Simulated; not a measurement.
## From PBE to G0W0: PtS2 (1T monolayer)

How far does one-shot GW move the PBE gap of PtS2 (1T monolayer)?

Calculated with an electronic-structure code; PBE, then G0W0 on it, plane waves, PAW.

**1. Set-up**

The cell holds 3 atoms: 1 Pt and 2 S. Cell: a = 3.570 Å, b = 3.570 Å, c = 32.200 Å, α = 90.0°, β = 90.0°, γ = 120.0°. Vacuum lies along c.

The start is a generated structure, not a measured one. At the settings of the band run the largest force is still 0.06 eV/Å. Spin-orbit coupling is left out unless a step names it. The Coulomb interaction is cut off across the vacuum.

**2. Relaxing the structure**

A relaxation at this level of theory: leftover forces would pass straight into the levels.

This step: DFT, PBE-D3(BJ), plane waves, PAW; PAW set soft_1.

The input, input.yaml:

```yaml
crystal:
  lattice:
    - [3.57, 0.0, 0.0]
    - [-1.785, 3.0917106915, 0.0]
    - [0.0, 0.0, 32.2]
  atoms:
    - { symbol: Pt, position: [0.0, 0.0, 0.5] }
    - { symbol: S, position: [0.3333333333, 0.6666666667, 0.5385093168] }
    - { symbol: S, position: [0.6666666667, 0.3333333333, 0.4614906832] }
  periodic: [true, true, false]
kpoints:
  mp_grid: { grid: [9, 9, 1] }
hamiltonian:
  xc: pbe
  dispersion: d3bj
  pseudopotentials: { kind: paw, paw: { folder: soft_1 } }
scf:
  occupations: { method: fermi_dirac, width: 0.02 }
relax:
  f_tol: 0.01
  max_steps: 100
  cell: {}
```

Launch:

```bash
dft run input.yaml --threads 4 --pin off --max-ram 17510MiB --backend cpu --events-out ev --progress --plain --runs-dir out
```

Numbers of over 12 decimals in the logs are rounded to 6 here.

The program printed:

```text
Engine: dft, aarch64-unknown-linux-gnu
Pseudopotentials: kind: paw
Pseudopotential: Pt, paw, valence charge 18, recommended cutoff 420 eV (normal), soft_1/Pt.paw
Pseudopotential: S, paw, valence charge 6, recommended cutoff 420 eV (normal), soft_1/S.paw
Functional definition: PBE
  parameter kappa = 0.804
  parameter beta = 0.066725
  exchange = pbe_x(kappa = kappa, mu = beta*pi^2/3)
  correlation = pbe_c(beta = beta)
Crystal: 3 atoms, lattice volume = 355.405 Å³
Basis set: ecut = 420 eV, 6821 PW (Γ), exchange–correlation on 48×48×432 points (8 copies of the dense FFT grid, shifted against one another)
Bands: 19, of which v1, the nominal top of the filled ones, is band 15 counted from 1 (14 counted from 0)
Symmetry: 12 space group operations
Space group: P-3m1 (ITA 164), of the structure as read, at distance tolerance 7.1e-5 Å
k-points: 12 of 81
Non-local potential: Pt, projectors of the file, l = 0: 3, l = 1: 2, l = 2: 2, l = 3: 1
Non-local potential: S, projectors of the file, l = 0: 2, l = 1: 2, l = 2: 1
PAW form: soft (Blöchl's): semilocal exchange-correlation on the pseudo side does not see the compensation charge
PAW one-centre angular grid: Pt, 590 points (default); XC on 64 Gauss nodes
PAW one-centre angular grid: S, 110 points (default); XC on 64 Gauss nodes
Initial density: superposition of atomic densities (neutral atoms: chi_scale 0, normalization atom)
Initial wavefunctions: pseudopotential atomic-orbital guess
Functional: x = pbe(κ = 0.804, μ = 0.219515), c = pbe(β = 0.066725)
SCF iter   1: F=—  HF=-14332.092521 eV  |F-HF|=—  |Δ(HF+E_count)|=         —  Δρ=4.05e-2  dr2=7.15e0  ethr=3.10e-3  ⟨swp⟩=16.7  Hψ=2345  notcnv=0
preconditioner: auto → Resta (q_TF=auto, 1.807 Å⁻¹)  ε∞=2.0  [insulator: Δε(μ)=1.756 eV  Ē_g=9.142 eV  σ=0.020 eV  W_gap=1.00  n_scr=18 (ndim 8)  ℏωp=9.2 eV  f_vac=0.800  D(μ)=0.00/eV (n_scr^D=0)  ε∞_Penn≈2.0  vacuum switching on, ρ_ref=6.1e-3 e/Å³]
SCF iter   2: F=—  HF=-14331.722612 eV  |F-HF|=—  |Δ(HF+E_count)|=   3.70e-1  Δρ=2.72e-2  dr2=4.93e0  ethr=3.10e-3  ⟨swp⟩=5.1  Hψ=836  notcnv=0
SCF iter   3: F=—  HF=-14330.764269 eV  |F-HF|=—  |Δ(HF+E_count)|=   9.58e-1  Δρ=9.03e-3  dr2=9.71e-2  ethr=3.10e-3  ⟨swp⟩=4.8  Hψ=750  notcnv=0
SCF iter   4: F=—  HF=-14330.758723 eV  |F-HF|=—  |Δ(HF+E_count)|=   5.55e-3  Δρ=1.10e-3  dr2=6.54e-3  ethr=3.24e-4  ⟨swp⟩=3.8  Hψ=579  notcnv=0
SCF iter   5: F=—  HF=-14330.757162 eV  |F-HF|=—  |Δ(HF+E_count)|=   1.56e-3  Δρ=2.41e-4  dr2=1.41e-4  ethr=2.18e-5  ⟨swp⟩=3.5  Hψ=562  notcnv=0
SCF iter   6: F=—  HF=-14330.757215 eV  |F-HF|=—  |Δ(HF+E_count)|=   5.34e-5  Δρ=6.78e-5  dr2=2.10e-5  ethr=4.72e-7  ⟨swp⟩=3.7  Hψ=566  notcnv=0
SCF iter   7: F=—  HF=-14330.757271 eV  |F-HF|=—  |Δ(HF+E_count)|=   5.53e-5  Δρ=1.63e-5  dr2=1.43e-6  ethr=7.01e-8  ⟨swp⟩=3.2  Hψ=464  notcnv=0
SCF iter   8: F=-14330.757271 eV  HF=-14330.757271 eV  |F-HF|=1.03e-8  |Δ(HF+E_count)|=   1.32e-7  Δρ=1.63e-6  dr2=1.31e-8  ethr=3.33e-10  ⟨swp⟩=6.8  Hψ=1486  notcnv=0
SCF 1 converged in 8 iterations: F = -14330.757271 eV  dr2 = 1.31e-8
  greatest PAW one-centre occupation: 1.000 electrons in one spin orbital (limit 2), on the Pt atom at site 0 (counted from 0), in its partial waves of l = 0
relax step   1: F+E_penalty+E_count = -14330.75727068 eV  Δ(F+E_penalty+E_count) = +0.000e0 eV  max|allowed force component| = 1.765e-1 eV/Å  Δτ_max = 0.0000 Å  P = -1.387 N/m  Ω = 355.405 Å³  fix = [c, alpha, beta]  reactions: c -0.000 N/m  (8 SCF iters, dr2 threshold 1.00e-7 eV, accepted)
[...]
relax step   2: F+E_penalty+E_count = -14330.76459296 eV  Δ(F+E_penalty+E_count) = -7.322e-3 eV  max|allowed force component| = 2.941e-2 eV/Å  Δτ_max = 0.0037 Å  P = -0.092 N/m  Ω = 350.870 Å³  energy of the carried Pulay correction = +1.934e-4 eV  fix = [c, alpha, beta]  reactions: c -0.000 N/m  (6 SCF iters, dr2 threshold 3.00e-7 eV, accepted)
[...]
relax step   3: F+E_penalty+E_count = -14330.76487843 eV  Δ(F+E_penalty+E_count) = -2.855e-4 eV  max|allowed force component| = 1.546e-2 eV/Å  Δτ_max = 0.0078 Å  P = +0.015 N/m  Ω = 349.371 Å³  energy of the carried Pulay correction = +2.579e-4 eV  fix = [c, alpha, beta]  reactions: c +0.000 N/m  (5 SCF iters, dr2 threshold 5.41e-8 eV, accepted)
[...]
relax step   4: F+E_penalty+E_count = -14330.76490287 eV  Δ(F+E_penalty+E_count) = -2.444e-5 eV  max|allowed force component| = 1.590e-4 eV/Å  Δτ_max = 0.0023 Å  P = +0.000 N/m  Ω = 349.749 Å³  energy of the carried Pulay correction = +2.416e-4 eV  fix = [c, alpha, beta]  reactions: c +0.000 N/m  (5 SCF iters, dr2 threshold 1.49e-8 eV, accepted)
[...]
relax step   5: F+E_penalty+E_count = -14330.76466778 eV  Δ(F+E_penalty+E_count) = +2.351e-4 eV  max|allowed force component| = 3.007e-4 eV/Å  Δτ_max = 0.0000 Å  P = +0.001 N/m  Ω = 349.749 Å³  fix = [c, alpha, beta]  reactions: c +0.000 N/m  stress off target by 1.02e-3 N/m on what of the cell is left free  SCF on the basis re-selected at this cell (its energy is not comparable with the rows above)  (7 SCF iters)
basis re-selected at this cell: Δ(F+E_penalty+E_count) = +2.351e-4 eV, ΔP = +0.001 N/m vs the last step (what re-selecting the basis moved, of the pressure what is left beyond the Pulay correction that the steps carried, after the strain that the cell walked since its last selection, with what the two solves' SCF thresholds leave and, on support functions, any second-order correction that the steps lacked; it is no m [...]
SCF converged after 7 iterations
Free energy (F): -14330.764668 eV
Harris-Foulkes:  -14330.764668 eV  (|F-HF|=7.46e-11)
Internal energy: -14330.764668 eV  (E = F + TS)
E sigma→0 (E₀):  -14330.764668 eV
Fermi energy:    -5.456834 eV
--- Per-component energies (eV) ---
  E_band       = -807.752649
  E_kinetic    = 805.346243
  E_local      = -54724.387683  (includes V_loc(G=0)·N_el)
  E_nonlocal   = 271.799587
  E_hartree    = 26805.769265
  E_xc         = -409.289402
  E_vxc        = -435.666914  (∫ρ·V_xc dr)
  E_paw        = -10700.379704  (= ΣΔE_a)
  E_vpaw       = -336.383580  (= ΣTr[D̂ρ^β])
  E_aug_tail   = 0.001105  (compensation charges beyond the density's cutoff)
  E_ewald      = 23621.203390
  E_disp       = -0.827469  (pairwise vdW)
  E_smearing   = -0.000000  (= −TS)
  E_closure    = 0.000000  (closes the sum)
  Σ components = -14330.764668   (vs F -14330.764668, Δ=0.00e0)
--- Forces (eV/Å), atoms counted from 1 ---
  atom   1  Pt     0.00000000     0.00000000     0.00000000
  atom   2  S     -0.00000000    -0.00000000     0.00030066
  atom   3  S      0.00000000     0.00000000    -0.00030066
  max |Σ_I F_I| component: 2.31e-18 eV/Å
--- 2D stress c σ (N/m, compression-positive) ---
        0.001025       0.000000       0.000000
       -0.000000       0.001025       0.000000
        0.000000       0.000000       0.000000
  P = ½ c Tr σ = 0.0010 N/m
--- Relaxed structure (4 steps of the walk, 4 accepted, 1 SCFs on fresh bases) ---
  F+E_penalty+E_count = -14330.76466778 eV   max|allowed force component| = 3.007e-4 eV/Å   (the final SCF, on the basis selected at the relaxed cell)
  cell:  # Å, volume = 349.7494 Å³
    - [3.541484, 0.0, 0]
    - [-1.770742, 3.067015, 0]
    - [0, 0, 32.2]
  atoms:
    - { symbol: Pt, position: [0, 0, 0.5] }
    - { symbol: S, position: [0.333333, 0.666667, 0.538565] }
    - { symbol: S, position: [0.666667, 0.333333, 0.461435] }
```

The job ended after 6.3 s (4 threads of Arm Neoverse V1, shared host; peak memory 0.59 GiB).

Relaxation path:

```
step  energy less that of the first step (eV)  largest force component (eV/Å)  volume (Å³)
   1                                   0.0000                          0.1765       355.40
   2                                  -0.0073                          0.0294       350.87
   3                                  -0.0076                          0.0155       349.37
   4                                  -0.0076                          0.0002       349.75
  5*                                  -0.0074                          0.0003       349.75
```

Relaxation steps marked * repeat the geometry before them on a plane-wave basis chosen anew for their cell, so energy and pressure can jump there.

Forces are held to the 12 operations that the run works with; a distortion that breaks them can't arise in this run.

```
cell as run  before  after  change
      a (Å)   3.570  3.541  -0.8 %
      b (Å)   3.570  3.541  -0.8 %
```

The relaxed structure:

```xyz
3
Lattice="3.5415 0.0000 0.0000 -1.7707 3.0670 0.0000 0.0000 0.0000 32.2000" Properties=species:S:1:pos:R:3
Pt    0.0000    0.0000   16.1000
S     0.0000    2.0447   17.3418
S     1.7707    1.0223   14.8582
```

**3. Bands along the symmetry lines**

Levels along a band path, at the cheap level, show where the edges lie and whether the meshes to come will hold them.

This step: DFT, PBE, plane waves, PAW; PAW set soft_1.

The cell differs from the one that the last finished run ended in (c 32.200 → 28.200 Å).

The input, input.yaml:

```yaml
crystal:
  lattice:
    - [3.5414836412, 0.0, 0.0]
    - [-1.7707418206, 3.0670148003, 0.0]
    - [0.0, 0.0, 28.2]
  atoms:
    - { symbol: Pt, position: [0.0, 0.0, 0.5] }
    - { symbol: S, position: [0.3333333333, 0.6666666667, 0.5440355586] }
    - { symbol: S, position: [0.6666666667, 0.3333333333, 0.4559644414] }
  periodic: [true, true, false]
kpoints:
  mp_grid: { grid: [6, 6, 1] }
  band_path:
    path:
      - [0, 0, 0]
      - [0.5, 0, 0]
      - [0.3333333333333, 0.3333333333333, 0]
      - [0, 0, 0]
    npoints: 10
hamiltonian:
  xc: pbe
  pseudopotentials: { kind: paw, paw: { folder: soft_1 } }
scf:
  occupations: { method: fermi_dirac, width: 0.02 }
  n_extra_bands: 5
output:
  eigenvalues: true
  forces: true
  stress: true
  write_density: true
  write_potential: true
  elf: true
  volumetric_format: npy
```

The program printed:

```text
[...]
Crystal: 3 atoms, lattice volume = 306.302 Å³
Basis set: ecut = 420 eV, 5945 PW (Γ), exchange–correlation on 48×48×384 points (8 copies of the dense FFT grid, shifted against one another)
Bands: 20, of which v1, the nominal top of the filled ones, is band 15 counted from 1 (14 counted from 0)
Symmetry: 12 space group operations
[...]
k-points: 7 of 36
[...]
SCF iter   1: F=—  HF=-14331.268263 eV  |F-HF|=—  |Δ(HF+E_count)|=         —  Δρ=4.35e-2  dr2=7.10e0  ethr=3.10e-3  ⟨swp⟩=16.9  Hψ=1433  notcnv=0
[...]
SCF iter   9: F=-14329.938180 eV  HF=-14329.938180 eV  |F-HF|=1.15e-8  |Δ(HF+E_count)|=   7.86e-8  Δρ=3.87e-6  dr2=2.55e-8  ethr=3.33e-10  ⟨swp⟩=29.1  Hψ=1710  notcnv=0
SCF 1 converged in 9 iterations: F = -14329.938180 eV  dr2 = 2.55e-8
[...]
NSCF: frozen V_eff on 31 k-points
WARN: The input density's exchange-correlation potential varies sharply where the density is thin. Do not read a vacuum level from v_tot or v_xc, or from such a field of the output density. On a cell that repeats whose density bears no net charge and no dipole along the vacuum's axis use v_es (v_loc + v_h of the components); under efield.dipole_correction with no amplitude use v_es + v_field, which holds any external [...]
SCF converged after 9 iterations
Free energy (F): -14329.938180 eV
[...]
Internal energy: -14329.938180 eV  (E = F + TS)
E sigma→0 (E₀):  -14329.938180 eV
Fermi energy:    -5.318531 eV
[...]
--- Forces (eV/Å), atoms counted from 1 ---
  atom   1  Pt    -0.00000000     0.00000000     0.00000000
  atom   2  S     -0.00000000    -0.00000000     0.06354869
  atom   3  S      0.00000000     0.00000000    -0.06354869
  max |Σ_I F_I| component: 2.31e-18 eV/Å
--- 2D stress c σ (N/m, compression-positive) ---
        1.287543      -0.000000       0.000000
       -0.000000       1.287543       0.000000
        0.000000       0.000000       0.000000
  P = ½ c Tr σ = 1.2875 N/m
--- Band table (eV; the first three rows and the last of 7) ---
  k-point 0: bands = [... 11 lower, -7.1739, -7.0594, -6.5916, -6.5916, -3.1068, -3.1068, -0.9169 (-0.9173°), -0.5583, ... 1 higher]
  k-point 1: bands = [... 11 lower, -8.0826, -6.6556, -6.5235, -6.3693, -4.2810, -3.4442, -0.2284 (-0.2297°), -0.0346, ... 1 higher]
  k-point 2: bands = [... 11 lower, -8.4692, -7.5312, -7.1642, -6.7911, -4.1526, -3.4846, -0.6172, 1.0063, ... 1 higher]
  k-point 6: bands = [... 11 lower, -8.8132, -8.6501, -7.0467, -7.0467, -4.1752, -4.1752, 0.5212, 2.6074, ... 1 higher]
  ° read free of the cell's end (the report's vacuum.weakly_bound_levels)
```

Run time: 2.3 s. Hardware: 4 threads; peak memory 0.52 GiB; 8.3 s of CPU time.

Numbers from this step:

| Property | Result |
| --- | --- |
| filled bands | 15 |
| gap | 1.819 eV |
| valence top at | k = (0.150, 0.000, 0.000) |
| conduction bottom at | k = (0.250, 0.000, 0.000) |
| least direct gap | 1.939 eV |
| cell height | 28.20 Å |
| thickness between outer atoms | 2.484 Å |
| ionisation potential (top face) | 6.360 eV |
| electron affinity (top face) | 4.542 eV |

The gap is indirect, with the least direct gap 0.12 eV higher.

Electronic bands along the path, in eV, zero at the top of the highest nominally filled band:

```
  point  band 12  band 13  band 14  band 15  band 16  band 17  band 18  band 19
      Γ    -0.81    -0.70    -0.23    -0.23     3.25     3.25     5.44     5.80
halfway    -2.02    -0.43    -0.35    -0.15     1.82     2.81     6.25     6.78
      M    -2.11    -1.96    -1.67    -1.42     2.89     3.03     5.53     6.75
halfway    -2.23    -2.22    -1.09    -0.73     2.32     2.68     6.25     7.83
      K    -2.45    -2.29    -0.69    -0.69     2.19     2.19     6.88     8.97
halfway    -2.05    -0.80    -0.45     0.00     2.11     2.22     6.94     7.00
      Γ    -0.81    -0.70    -0.23    -0.23     3.25     3.25     5.44     5.80
```

Valence density in the ca plane at fractional y = 0.000, with atoms of Pt within 0.2 Å of it. It is the smooth field of the valence electrons, not physical close to the nuclei.

Ten steps, logarithmic in the rise over the least value, from '0' (0 e/Å³) to '9' (11 e/Å³), each cell a mean:
```
00000000000000000001247998631000000000000000
00000000000000000001235776421100000000000000
00000000000000000011233443322100000000000000
00000000000000000012332222332210000000000000
00000000000000000012332222332210000000000000
00000000000000000012233333332110000000000000
00000000000000000001234554321100000000000000
00000000000000000001236887521000000000000000
00000000000000000001248999631000000000000000
```
Columns run along c (16.0 Å, from fractional 0.19 to 0.76 of the cell), rows up along a (3.5 Å). Atoms in or near the plane, at fractional coordinates: Pt at (0.50, 0.00).

ELF in the ca plane at fractional y = 0.000, with atoms of Pt within 0.2 Å of it. It is the smooth field of the valence electrons, not physical close to the nuclei.

Ten even steps from '0' (0.00) to '9' (0.70), each cell a mean:
```
00000000000000000001357887642000000000000000
00000000000000000012334675433110000000000000
00000000000000001356764344576542100000000000
00000000000000014789985324799975200000000000
00000000000000024799986224799986310000000000
00000000000000013578875334788764100000000000
00000000000000000134544554454321000000000000
00000000000000000001346786532100000000000000
00000000000000000001368888742000000000000000
```
Columns run along c (16.0 Å, from fractional 0.19 to 0.76 of the cell), rows up along a (3.5 Å). Atoms in or near the plane, at fractional coordinates: Pt at (0.50, 0.00).

(Part 1 of 2 ends here.)

[Paths, hosts, dates, memory and timing lines, banners, echoed tables and standing remarks are left out of the program output.]

[Logs are printed without paths, hosts, clocks, repeated set-up lines and the standing remarks that a program may print on its own settings, such as how far it seeks lower states.]

[Runs of the session that timed out or met a known fault of the program may be left out.]

[Cells called generated may have been cut or substituted from an entry of the Crystallography Open Database or the Materials Project.]

[Hosts, paths, dates, database ids (printed as entryN), source tags and the programs' standing remarks are cut or masked in the printed files.]
